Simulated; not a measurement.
# What other settings do to the phonons of BaCdBO3F (built on the sites of a database entry of BaZnBO3F)

Wanted: the effect of changed and faulty phonon settings on BaCdBO3F (built on the sites of a database entry of BaZnBO3F).

Calculated with an electronic-structure code; DFT PBEsol, scalar-relativistic, plane waves, PAW.

Report form: the programs' logs are mostly left out.

The structure was built from a prototype and need not be the compound's stable phase.

## (1) The structure

The structure is hexagonal, space group P-6 (No. 174). Conventional cell: a = 5.188 Å, b = 5.188 Å, c = 4.419 Å, α = 90.00°, β = 90.00°, γ = 120.00°. Nearest to Ba lie 6 O at 2.80 Å and 3 F at 3.00 Å. Cd has 3 O at 2.20 Å and 2 F at 2.21 Å nearest. Nearest to B lie 3 O at 1.38 Å. Nearest to O lie 1 B at 1.38 Å and 1 Cd at 2.20 Å and 2 Ba at 2.80 Å. Nearest to F lie 2 Cd at 2.21 Å and 3 Ba at 3.00 Å. Farther neighbours and most contacts between anions are not listed.

## (2) Zone-centre response

The cell comes from relaxations at this level that are not shown. The zone centre comes first: it holds the modes that light can see, as far as symmetry allows. The response to a homogeneous field gives the Born charges and the dielectric tensor.

input.yaml

```yaml
crystal:
  lattice:
    - [5.188433932, 0.0, 0.0]
    - [-2.594216966, 4.493315591, 0.0]
    - [0.0, 0.0, 4.4187726628]
  atoms:
    - { symbol: Ba, position: [0.0, 0.0, 0.0] }
    - { symbol: Cd, position: [0.3333333333, 0.6666666667, 0.5] }
    - { symbol: B, position: [0.6666666667, 0.3333333333, 0.5] }
    - { symbol: O, position: [0.3722092563, 0.2641726768, 0.5] }
    - { symbol: O, position: [0.8919634205, 0.6277907437, 0.5] }
    - { symbol: O, position: [0.7358273232, 0.1080365795, 0.5] }
    - { symbol: F, position: [0.3333333333, 0.6666666667, 0.0] }
kpoints:
  mp_grid: { grid: [6, 6, 4] }
hamiltonian:
  xc: pbesol
scf:
  occupations: { method: fixed }
output:
  eigenvalues: true
phonons:
  method: dfpt
  dielectric: true
  rigid_motions: translations
```

Run with:

```bash
> dft run input.yaml --threads 8 --pin off --max-ram 14336MiB --backend cpu --events-out ev --progress --plain --runs-dir out
```

Elapsed: 40 s, on 8 threads of Intel Xeon 6975P-C (Granite Rapids), shared host; peak memory 1.6 GiB; 4.5 min of CPU time.

A gap read on the k-mesh alone can miss the band edges.

This step gave:

| Quantity | Value |
| --- | --- |
| gap on the k-mesh | 2.760 eV |
| volume per atom | 14.72 Å³ |
| sum-rule residual before enforcement | 6.07e-4 eV/Å² |
| miss of the charge sum rule | 0.003167 e |
| estimated error of the dielectric tensor | 0.008634 |
| estimated error of the Born charges | 0.02172 e |
| point group | -6 |
| highest optical mode at the zone centre (no LO-TO term) | 1225 cm⁻¹ |
| lowest optical zone-centre mode | 54.69 cm⁻¹ |
| mean high-frequency dielectric constant | 3.243 |
| largest Born charge (third of the trace) | 2.708 e |
| mean static dielectric constant | 21.97 |
| top of the zone-centre spectrum with the field | 1307 cm⁻¹ |

Without the LO-TO term. Patterns of degenerate modes are one choice out of their space. Modes at Γ, with each element's share of the kinetic energy:

```tsv
mode	frequency (cm⁻¹)	symmetry	Ba %	Cd %	B %	O %	F %
1	0.0	acoustic	42	34	3	15	6
2	0.0	acoustic	42	34	3	15	6
3	0.0	acoustic	42	34	3	15	6
4	54.7	E'	9	1	0	0	90
5	54.7	E'	9	1	0	0	90
6	96.4	A''	58	30	1	6	5
7	103.7	E'	49	41	1	6	3
8	103.7	E'	49	41	1	6	3
9	153.3	E''	0	0	0	100	0
10	153.3	E''	0	0	0	100	0
11	154.4	A''	1	26	14	59	0
12	243.4	E'	1	23	14	61	1
13	243.4	E'	1	23	14	61	1
14	333.3	A'	0	0	0	100	0
15	429.9	A''	0	10	0	1	89
16	602.0	E'	0	1	7	92	0
17	602.0	E'	0	1	7	92	0
18	713.0	A''	0	0	81	19	0
19	903.3	A'	0	0	0	100	0
20	1225.5	E'	0	0	75	25	0
21	1225.5	E'	0	0	75	25	0
```

Displacements in mode 5 (54.7 cm⁻¹), the largest set to 1:
```
Ba1  0.00 -0.12  0.00
Cd2  0.03 -0.04  0.00
B3   0.03  0.00  0.00
O4   0.00  0.03  0.00
O5   0.01  0.01  0.00
O6   0.03  0.03  0.00
F7  -0.20  1.00  0.00
```

Displacements in mode 19 (903.3 cm⁻¹), the largest set to 1:
```
Ba1  0.00  0.00  0.00
Cd2  0.00  0.00  0.00
B3   0.00  0.00  0.00
O4   1.00  0.20  0.00
O5  -0.32 -0.97  0.00
O6  -0.68  0.76  0.00
F7   0.00  0.00  0.00
```

Before it was imposed, the acoustic sum rule was missed by 6.1e-4 eV/Å² and the charge sum rule by 0.0032 e. Small misses are needed for a sound result but don't prove that mesh and cutoff are converged. The lowest optical mode is real, 54.7 cm⁻¹.

## (3) Response at finite wavevector

Stability and thermal properties need the whole zone. Linear response on a 2×2×2 q mesh gives force constants as far as a supercell of that size would, and the tensors from the zone-centre run are typed in so that the long-range dipole term is interpolated apart.

input.yaml, the sections that differ from step 2:

```yaml
phonons:
  method: dfpt
  qmesh: [2, 2, 2]
  temperatures: { t_max: 1000, t_step: 50 }
  qpath:
    path:
      - [[0.0, 0.0, 0.0], [0.5, 0.0, 0.0], [0.33333333, 0.33333333, 0.0], [0.0, 0.0, 0.0], [0.0, 0.0, 0.5], [0.5, 0.0, 0.5], [0.33333333, 0.33333333, 0.5], [0.0, 0.0, 0.5]]
      - [[0.5, 0.0, 0.5], [0.5, 0.0, 0.0]]
      - [[0.33333333, 0.33333333, 0.5], [0.33333333, 0.33333333, 0.0]]
    npoints: 10
  non_analytic_term:
    high_frequency_dielectric_tensor: [[3.3216, 0.0, 0.0], [0.0, 3.3216, 0.0], [0.0, 0.0, 3.0847]]
    born_effective_charges:
      - { species: Ba, tensor: [[2.403, -0.0174, 0.0], [0.0174, 2.403, 0.0], [0.0, 0.0, 3.3172]] }
      - { species: Cd, tensor: [[2.3647, -0.0716, 0.0], [0.0716, 2.3647, 0.0], [0.0, 0.0, 2.1596]] }
      - { species: B, tensor: [[2.8216, 0.4411, 0.0], [-0.4411, 2.8216, 0.0], [0.0, 0.0, 0.0886]] }
      - { species: O, tensor: [[-2.607, -0.2719, 0.0], [-0.0126, -1.7129, 0.0], [0.0, 0.0, -1.2405]] }
      - { species: O, tensor: [[-1.8132, -0.4457, 0.0], [-0.1863, -2.5066, 0.0], [0.0, 0.0, -1.2405]] }
      - { species: O, tensor: [[-2.0596, 0.3286, 0.0], [0.5879, -2.2603, 0.0], [0.0, 0.0, -1.2405]] }
      - { species: F, tensor: [[-1.1095, 0.037, 0.0], [-0.037, -1.1095, 0.0], [0.0, 0.0, -1.8438]] }
    source: "zone-centre run at this cell"
# crystal, kpoints, hamiltonian, scf, output: as in step 2
```

Run time: 1.7 min. Hardware: 8 threads; peak memory 1.1 GiB; 12 min of CPU time.

Numbers from this step:

```yaml
sum_rule_residual_before_enforcement: 6.69e-4 eV/Å²
lowest_frequency_on_the_path: -71.65 cm⁻¹
highest_frequency_on_the_path_or_at_a_solved_wavevector: 1307 cm⁻¹
lowest_mode_on_the_q_mesh_acoustic_modes_at_gamma_apart: -71.65 cm⁻¹
```

Frequencies (cm⁻¹) solved at each irreducible wavevector; negative means imaginary. Frequencies by wavevector, by row:

```tsv
q in reciprocal lattice units	star	mode 1	mode 2	mode 3	mode 4	mode 19	mode 20	mode 21
0 0 0	1	0	0	0	54.7	903.3	1226	1226
0 0 -0.5	1	-59.3	-59.3	70.4	70.4	901.4	1226	1226
0 -0.5 0	3	14.9	52.8	56.5	74.6	901.7	1242	1296
0 -0.5 -0.5	3	-71.7	-58.4	61.9	80.2	900.4	1235	1253
```

Symmetry leaves 4 wavevectors to solve. The lowest mode among them, the acoustic zeros apart, lies at q = (0, -0.5, -0.5) and is imaginary, 71.7i cm⁻¹, so the energy falls along it.

## (4) Test: looser force threshold

The change under test: looser force threshold. Small displacements give small forces, which a loose threshold can swamp. Against the base run the input also has finite displacements, to which this key belongs, in place of linear response, in the unit cell, no typed dielectric and Born tensors and a cap on SCF iterations.

input.yaml, the sections that differ from step 3:

```yaml
scf:
  occupations: { method: fixed }
  max_iter: 90
phonons:
  method: fd
  supercell: [1, 1, 1]
  dr2_threshold: 0.0001
  amplitude: 0.002
# crystal, kpoints, hamiltonian, output: as in step 3
```

Elapsed: 15 s, on 8 threads; peak memory 0.68 GiB.

The run finished. A setting was moved off its sound value on purpose, so it serves as a test and not as the result.

The fault put into the input: a force threshold too loose for the displacement.

## (5) Test: listed wavevectors

The change under test: listed wavevectors. Wavevectors can be solved one by one, with no interpolation. Against the base run the input also has no typed dielectric and Born tensors.

Edit input.yaml of step 4 so:

```diff
@@ -19,3 +19,2 @@
   occupations: { method: fixed }
-  max_iter: 90
 output:
@@ -23,5 +22,3 @@
 phonons:
-  method: fd
-  supercell: [1, 1, 1]
-  dr2_threshold: 0.0001
-  amplitude: 0.002
+  method: dfpt
+  qpoints: [[0.5, 0, 0], [0.5, 0.5, 0], [0.25, 0, 0]]
```

Elapsed: 3.1 min, on 8 threads; peak memory 1.8 GiB.

This step gave:

```yaml
sum_rule_residual_before_enforcement: 4.55e-4 eV/Å²
```

Frequencies (cm⁻¹) solved at each listed wavevector; negative means imaginary. Points related by symmetry give equal rows. Frequencies by wavevector, by row:

```tsv
q in reciprocal lattice units	mode 1	mode 2	mode 3	mode 4	mode 19	mode 20	mode 21
0.5 0 0	14.8	52.8	56.4	74.6	901.7	1242	1296
0.5 0.5 0	14.8	52.8	56.4	74.6	901.7	1242	1296
0.25 0 0	16.3	34.6	55.2	65.6	902.5	1233	1302
```

Solved one by one, the lowest modes are 14.8 cm⁻¹ at q = (0.5, 0, 0), 14.8 cm⁻¹ at q = (0.5, 0.5, 0) and 16.3 cm⁻¹ at q = (0.25, 0, 0).

## (6) Results

| Property | Result |
| --- | --- |
| highest optical mode at the zone centre (no LO-TO term), base | 1225 cm⁻¹ |
| lowest optical zone-centre mode, base | 54.7 cm⁻¹ |

In words: With finite displacements and looser force threshold in place of linear response, the modes at Γ move by up to 11.7 cm⁻¹, and the result is not to be trusted. Solved one by one, the lowest modes are 14.8 cm⁻¹ at q = (0.5, 0, 0), 14.8 cm⁻¹ at q = (0.5, 0.5, 0) and 16.3 cm⁻¹ at q = (0.25, 0, 0). The base run itself has imaginary modes: it ran to its end, but the structure is not a minimum. The q mesh stands for a supercell only 8.8 Å across, so branches between the solved wavevectors are rough. The program warns that the interpolation holds no quadrupole term, so branches close to Γ can be off in this crystal. Spin-orbit coupling is left out, which can matter for the heavy elements here. The starting cell was built on a prototype and not taken from a measurement, so the phase need not exist. These are harmonic frequencies at zero temperature: anharmonic shifts, linewidths and thermal expansion are left out.

[Logs are printed without paths, hosts, clocks, repeated set-up lines and the standing remarks that a program may print on its own settings, such as how far it seeks lower states.]

[Hosts, paths, dates, database ids (printed as entryN), source tags and the programs' standing remarks are cut or masked in the printed files.]
